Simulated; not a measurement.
## From PBEsol to G0W0: MoS2/WS2 (van der Waals superlattice) (P3m1)

Aim: the quasiparticle gap of MoS2/WS2 (van der Waals superlattice) (P3m1), starting from PBEsol.

Program: an electronic-structure code. Level of theory: PBEsol, then G0W0 on it, plane waves, PAW. Results are calculated unless marked as measured.

The structure was built from a prototype and need not be the compound's stable phase.

## 1. Starting point

It takes space group P-6m2 (No. 187, hexagonal). The conventional cell has a = 3.112 Å, b = 3.112 Å, c = 11.744 Å, α = 90.00°, β = 90.00°, γ = 120.00°. Mo has 6 S at 2.38 Å nearest. Nearest to S lie 3 Mo at 2.38 Å. Nearest to W lie 6 S at 2.39 Å. S has 3 W at 2.39 Å nearest. Farther neighbours and most contacts between anions are not listed.

As a file:

```cif
data_structure
_symmetry_space_group_name_H-M 'P-6m2'
_symmetry_Int_Tables_number 187
_cell_length_a 3.1121
_cell_length_b 3.1121
_cell_length_c 11.7440
_cell_angle_alpha 90.000
_cell_angle_beta 90.000
_cell_angle_gamma 120.000
_cell_volume 98.50
loop_
_atom_site_label
_atom_site_type_symbol
_atom_site_symmetry_multiplicity
_atom_site_Wyckoff_symbol
_atom_site_fract_x
_atom_site_fract_y
_atom_site_fract_z
_atom_site_occupancy
Mo1 Mo 1 c 0.33333 0.66667 0.00000 1
S1 S 2 i 0.66667 0.33333 0.13299 1
W1 W 1 f 0.66667 0.33333 0.50000 1
S2 S 2 h 0.33333 0.66667 0.63405 1
```

The structure was relaxed with PBEsol-D3(BJ). The runs that relaxed it are not among those shown. Spin-orbit coupling is left out unless a step names it.

The logs state that the PAW files were generated under PBE.

## 2. The PBEsol band structure

Levels along a band path and on the mesh show where this functional puts the band edges.

This step: DFT, PBEsol, plane waves, PAW; PAW set soft_1.

Contents of input.yaml:

```yaml
crystal:
  lattice:
    - [3.1121120014, 0.0, 0.0]
    - [-1.5560560007, 2.6951680527, 0.0]
    - [0.0, 0.0, 11.7440162626]
  atoms:
    - { symbol: Mo, position: [0.3333333333, 0.6666666667, 0.2499747247] }
    - { symbol: S, position: [0.6666666667, 0.3333333333, 0.3829651741] }
    - { symbol: S, position: [0.6666666667, 0.3333333333, 0.1169856793] }
    - { symbol: W, position: [0.6666666667, 0.3333333333, 0.750025261] }
    - { symbol: S, position: [0.3333333333, 0.6666666667, 0.8840237041] }
    - { symbol: S, position: [0.3333333333, 0.6666666667, 0.6160254567] }
kpoints:
  mp_grid: { grid: [12, 12, 2] }
  band_path:
    path:
      - [[0.0, 0.0, 0.0], [0.5, 0.0, 0.0], [0.33333333, 0.33333333, 0.0], [0.0, 0.0, 0.0], [0.0, 0.0, 0.5], [0.5, 0.0, 0.5], [0.33333333, 0.33333333, 0.5], [0.0, 0.0, 0.5]]
      - [[0.5, 0.0, 0.5], [0.5, 0.0, 0.0]]
      - [[0.33333333, 0.33333333, 0.5], [0.33333333, 0.33333333, 0.0]]
    npoints: 10
hamiltonian:
  xc: pbesol
  pseudopotentials: { kind: paw, paw: { folder: soft_1 }, xc_functional: pbe }
scf:
  occupations: { method: fermi_dirac, width: 0.02 }
  n_extra_bands: 6
output:
  eigenvalues: true
  write_density: true
  write_potential: true
  elf: true
  volumetric_format: npy
```

On the command line:

```sh
> dft run input.yaml --threads 3 --pin off --max-ram 92160MiB --backend cuda --events-out ev --progress --plain --runs-dir out --devices 1 --max-vram 13GiB
```

Numbers of over 12 decimals in the logs are rounded to 6 here.

Output:

```text
scf.n_extra_bands = 6 over 26 filled bands (N_el = 52.0): the run solves 32 bands
GPUs: using 1 of 1 available (devices: 1).
Engine: dft, x86_64-unknown-linux-gnu
Pseudopotentials: kind: paw
Pseudopotential: Mo, paw, valence charge 14, recommended cutoff 420 eV (normal), soft_1/Mo.paw
Pseudopotential: S, paw, valence charge 6, recommended cutoff 420 eV (normal), soft_1/S.paw
Pseudopotential: W, paw, valence charge 14, recommended cutoff 420 eV (normal), soft_1/W.paw
Functional definition: PBEsol
  exchange = pbesol_x
  correlation = pbesol_c
device memory: the entry about to start is reckoned to put 2.5 GiB on a device that reports 57.3 GiB free (of which the cap on the GPU budget leaves the run 13.0 GiB)
GPU FFT provider: cuFFT
GPU libraries: cuBLAS 13.8.2, cuFFT 12.4.0, cuSOLVER 12.3.4
Crystal: 6 atoms, lattice volume = 98.505 Å³
Basis set: ecut = 420 eV, 1899 PW (Γ)
Bands: 32, of which v1, the nominal top of the filled ones, is band 26 counted from 1 (25 counted from 0)
Symmetry: 6 space group operations
Space group: P3m1 (ITA 156), of the structure as read, at distance tolerance 4.6e-5 Å
k-points: 38 of 288 (time reversal used)
Non-local potential: Mo, projectors of the file, l = 0: 3, l = 1: 2, l = 2: 2, l = 3: 1
Non-local potential: S, projectors of the file, l = 0: 2, l = 1: 2, l = 2: 1
Non-local potential: W, projectors of the file, l = 0: 3, l = 1: 2, l = 2: 2, l = 3: 1
PAW form: soft (Blöchl's): semilocal exchange-correlation on the pseudo side does not see the compensation charge
PAW frozen core: Mo, regenerated for the run's functional, and the local potential with it (the file was generated under x = pbe(κ = 0.804, μ = 0.219515), c = pbe(β = 0.066725))
PAW frozen core: S, regenerated for the run's functional, and the local potential with it (the file was generated under x = pbe(κ = 0.804, μ = 0.219515), c = pbe(β = 0.066725))
PAW frozen core: W, regenerated for the run's functional, and the local potential with it (the file was generated under x = pbe(κ = 0.804, μ = 0.219515), c = pbe(β = 0.066725))
PAW one-centre angular grid: Mo, 590 points (default); XC on 64 Gauss nodes
PAW one-centre angular grid: S, 110 points (default); XC on 64 Gauss nodes
PAW one-centre angular grid: W, 590 points (default); XC on 64 Gauss nodes
Initial density: superposition of atomic densities (chi_scale 0.1, normalization cell), built separately for each of the 2 bonded fragments (scf.initial_density.interfragment_charge_transfer: auto; true builds it for the cell as a whole; a typed value also counts as a typed key of the start: scf.initial_density.chi_scale says what that changes, if anything)
Initial wavefunctions: pseudopotential atomic-orbital guess
GPU buffer pool allocated for 46080 grid points (all kernels)
GPU transforms: local potential and band sums: pruned to the plane-wave sphere, on 24×24×80
Functional: x = pbesol(κ = 0.804, μ = 0.123457), c = pbesol(β = 0.046)
SCF iter   1: F=—  HF=-18701.509448 eV  |F-HF|=—  |Δ(HF+E_count)|=         —  Δρ=5.27e-2  dr2=4.14e0  ethr=3.10e-3  ⟨swp⟩=9.9  Hψ=7094  notcnv=0
preconditioner: auto → Resta (q_TF=auto, 2.453 Å⁻¹)  ε∞=7.9  [insulator: Δε(μ)=0.498 eV  Ē_g=8.541 eV  σ=0.020 eV  W_gap=1.00  n_scr=26 (ndim 8)  ℏωp=22.4 eV  f_vac=0.000  D(μ)=0.00/eV (n_scr^D=0)  ε∞_Penn≈7.9]
SCF iter   2: F=—  HF=-18700.549083 eV  |F-HF|=—  |Δ(HF+E_count)|=   9.60e-1  Δρ=2.86e-2  dr2=1.21e0  ethr=3.10e-3  ⟨swp⟩=2.6  Hψ=2249  notcnv=0  defer=19
SCF iter   3: F=—  HF=-18700.200665 eV  |F-HF|=—  |Δ(HF+E_count)|=   3.48e-1  Δρ=5.09e-3  dr2=2.78e-2  ethr=2.32e-3  ⟨swp⟩=2.9  Hψ=2148  notcnv=0  defer=19
SCF iter   4: F=—  HF=-18700.197699 eV  |F-HF|=—  |Δ(HF+E_count)|=   2.97e-3  Δρ=1.41e-3  dr2=2.89e-3  ethr=5.35e-5  ⟨swp⟩=3.0  Hψ=2541  notcnv=0  defer=19
SCF iter   5: F=—  HF=-18700.197663 eV  |F-HF|=—  |Δ(HF+E_count)|=   3.62e-5  Δρ=3.89e-4  dr2=1.97e-4  ethr=5.56e-6  ⟨swp⟩=2.0  Hψ=2093  notcnv=0  defer=19
SCF iter   6: F=—  HF=-18700.197802 eV  |F-HF|=—  |Δ(HF+E_count)|=   1.40e-4  Δρ=8.96e-5  dr2=1.19e-5  ethr=3.79e-7  ⟨swp⟩=2.0  Hψ=1733  notcnv=0  defer=19
SCF iter   7: F=—  HF=-18700.197843 eV  |F-HF|=—  |Δ(HF+E_count)|=   4.08e-5  Δρ=1.94e-5  dr2=4.01e-7  ethr=2.29e-8  ⟨swp⟩=2.0  Hψ=1864  notcnv=0  defer=19
SCF iter   8: F=-18700.197844 eV  HF=-18700.197844 eV  |F-HF|=8.78e-9  |Δ(HF+E_count)|=   3.34e-7  Δρ=3.72e-6  dr2=2.08e-8  ethr=1.92e-10  ⟨swp⟩=7.8  Hψ=4249  notcnv=0
SCF 1 converged in 8 iterations: F = -18700.197844 eV  dr2 = 2.08e-8
  greatest PAW one-centre occupation: 0.999 electrons in one spin orbital (limit 2), on the W atom at site 3 (counted from 0), in its partial waves of l = 0
device memory: the entry about to start is reckoned to put 1.7 GiB on a device that reports 57.3 GiB free (of which the cap on the GPU budget leaves the run 13.0 GiB)
NSCF: frozen V_eff on 93 k-points
SCF converged after 8 iterations
Free energy (F): -18700.197844 eV
Harris-Foulkes:  -18700.197844 eV  (|F-HF|=8.78e-9)
Internal energy: -18700.197844 eV  (E = F + TS)
E sigma→0 (E₀):  -18700.197844 eV
Fermi energy:    13.011720 eV
--- Per-component energies (eV) ---
  E_band       = -280.239106
  E_kinetic    = 1274.547957
  E_local      = -3266.649055  (includes V_loc(G=0)·N_el)
  E_nonlocal   = 266.341560
  E_hartree    = 1297.551567
  E_xc         = -796.997049
  E_vxc        = -785.813567  (∫ρ·V_xc dr)
  E_paw        = -13974.633042  (= ΣΔE_a)
  E_vpaw       = -363.774291  (= ΣTr[D̂ρ^β])
  E_aug_tail   = 0.000194  (compensation charges beyond the density's cutoff)
  E_ewald      = -3501.038931
  E_core_change = 0.678955  (= ΣΔE_core)
  E_smearing   = -0.000000  (= −TS)
  E_closure    = -0.000000  (closes the sum)
  Σ components = -18700.197844   (vs F -18700.197844, Δ=0.00e0)
--- Band table (eV; the first three rows and the last of 38) ---
  k-point 0: bands = [... 22 lower, 10.4824, 11.1327, 11.6211, 12.7354, 14.7281, 14.7281, 14.8838, 14.8838, ... 2 higher]
  k-point 1: bands = [... 22 lower, 10.4630, 10.4630, 12.3804, 12.5114, 14.7111, 14.7111, 14.9239, 14.9239, ... 2 higher]
  k-point 2: bands = [... 22 lower, 10.4776, 11.1637, 11.6955, 12.4447, 14.6142, 14.7415, 14.7569, 14.9147, ... 2 higher]
  k-point 37: bands = [... 22 lower, 9.4684, 9.4726, 11.7500, 11.9189, 13.7116, 14.0680, 14.6818, 15.0380, ... 2 higher]
```

It took 8.4 s on 1 × NVIDIA H100 80GB HBM3 (shared by 6 runs) with 3 threads of AMD EPYC 7R13 (Zen 3), shared host; peak memory 0.95 GiB.

This step gave:

* filled bands: 26
* gap: 0.5885 eV
* valence top at: Γ
* conduction bottom at: k = (0.167, 0.167, 0.000)
* least direct gap: 1.657 eV

Over mesh and path the gap is 0.589 eV, from k = Γ to k = (0.167, 0.167, 0.000). The least direct gap found is 1.657 eV, at k = (0.333, 0.333, 0.000).

Electronic bands along the path, in eV, zero at the top of the highest nominally filled band:

```tsv
point	band 23	band 24	band 25	band 26	band 27	band 28	band 29	band 30
Γ	-2.25	-1.60	-1.11	0.00	1.99	1.99	2.15	2.15
halfway	-2.59	-1.90	-1.82	-1.69	1.05	1.47	2.00	2.08
M	-2.05	-1.88	-1.66	-1.61	1.57	1.98	2.41	2.77
halfway	-3.20	-2.56	-1.44	-1.07	1.42	2.01	2.07	2.30
K	-2.92	-2.88	-1.05	-0.68	0.97	1.33	1.37	2.66
halfway	-2.10	-1.89	-1.78	-1.68	0.59	1.60	1.75	1.82
Γ	-2.25	-1.60	-1.11	0.00	1.99	1.99	2.15	2.15
halfway	-2.26	-2.20	-0.69	-0.06	1.98	1.98	2.17	2.17
A	-2.27	-2.27	-0.35	-0.22	1.98	1.98	2.19	2.19
halfway	-2.53	-2.40	-1.71	-1.69	1.46	1.53	1.60	1.87
L	-1.90	-1.81	-1.77	-1.67	1.56	2.08	2.40	2.78
halfway	-3.00	-3.00	-1.26	-1.21	1.44	2.03	2.22	2.42
H	-3.27	-3.26	-0.99	-0.82	0.98	1.33	1.95	2.30
halfway	-2.17	-2.04	-1.77	-1.67	1.01	1.12	1.76	2.06
A	-2.27	-2.27	-0.35	-0.22	1.98	1.98	2.19	2.19
jump to L	-1.90	-1.81	-1.77	-1.67	1.56	2.08	2.40	2.78
halfway	-2.00	-1.83	-1.71	-1.63	1.56	2.03	2.40	2.80
M	-2.05	-1.88	-1.66	-1.61	1.57	1.98	2.41	2.77
jump to H	-3.27	-3.26	-0.99	-0.82	0.98	1.33	1.95	2.30
halfway	-3.05	-3.02	-1.03	-0.74	0.97	1.33	1.57	2.72
K	-2.92	-2.88	-1.05	-0.68	0.97	1.33	1.37	2.66
```

Valence density in the ca plane at fractional y = 0.333, with atoms of S and W within 0.2 Å of it. It is the smooth field of the valence electrons, not physical close to the nuclei.

Values in e/Å³, 5 rows by 16 columns, each cell a mean:
```
0.2 0.8 0.9 0.5 0.4 0.8 0.9 0.4 0.1 0.2 0.4 2.0 2.6 0.6 0.2 0.1
0.4 0.9 0.8 0.5 0.4 0.9 0.7 0.7 0.1 0.1 0.5 4.2 5.1 0.9 0.1 0.1
0.2 0.8 0.9 0.5 0.4 0.8 0.9 0.4 0.1 0.2 0.4 2.1 2.7 0.6 0.2 0.1
0.1 0.2 0.3 0.6 0.7 0.4 0.3 0.1 0.1 0.4 0.5 0.4 0.4 0.5 0.5 0.2
0.1 0.2 0.3 0.5 0.6 0.3 0.3 0.1 0.1 0.4 0.5 0.4 0.4 0.5 0.5 0.2
```
Columns run along c (11.7 Å), rows up along a (3.1 Å). Atoms in or near the plane, at fractional coordinates: S at (0.38, 0.67), S at (0.12, 0.67), W at (0.75, 0.67).

ELF in the ca plane at fractional y = 0.333, with atoms of S and W within 0.2 Å of it. It is the smooth field of the valence electrons, not physical close to the nuclei.

Ten even steps from '0' (0.01) to '9' (0.92), each cell a mean:
```
279888621268889720245533553255420
599436742376349950012236666322100
698104742474018961001247227421000
499547741377459950013336666323100
168888521258888620256533443356530
013554223224553102677763223577762
000121124311210003788764334678874
024564222224664202577753223577762
```
Columns run along c (11.7 Å), rows up along a (3.1 Å). Atoms in or near the plane, at fractional coordinates: S at (0.38, 0.67), S at (0.12, 0.67), W at (0.75, 0.67).

[end of part 1 of 2]

[Paths, hosts, dates, memory and timing lines, banners, echoed tables and standing remarks are left out of the program output.]

[Logs are printed without paths, hosts, clocks, repeated set-up lines and the standing remarks that a program may print on its own settings, such as how far it seeks lower states.]

[Runs of the session that timed out or met a known fault of the program may be left out.]

[Cells called generated may have been cut or substituted from an entry of the Crystallography Open Database or the Materials Project.]

[Hosts, paths, dates, database ids (printed as entryN), source tags and the programs' standing remarks are cut or masked in the printed files.]

[Where an RPA ε∞ is given, it is that of the G0W0 mesh and is not shown converged in it. Names of k-points follow the symmetry that the program found, which can be lower than the space group named. Band edges on a path are those of the sampled points; other points can move an edge, and change direct to indirect where valleys lie close.]

[Hybrid gaps are those of their k-mesh and are not shown converged in it.]
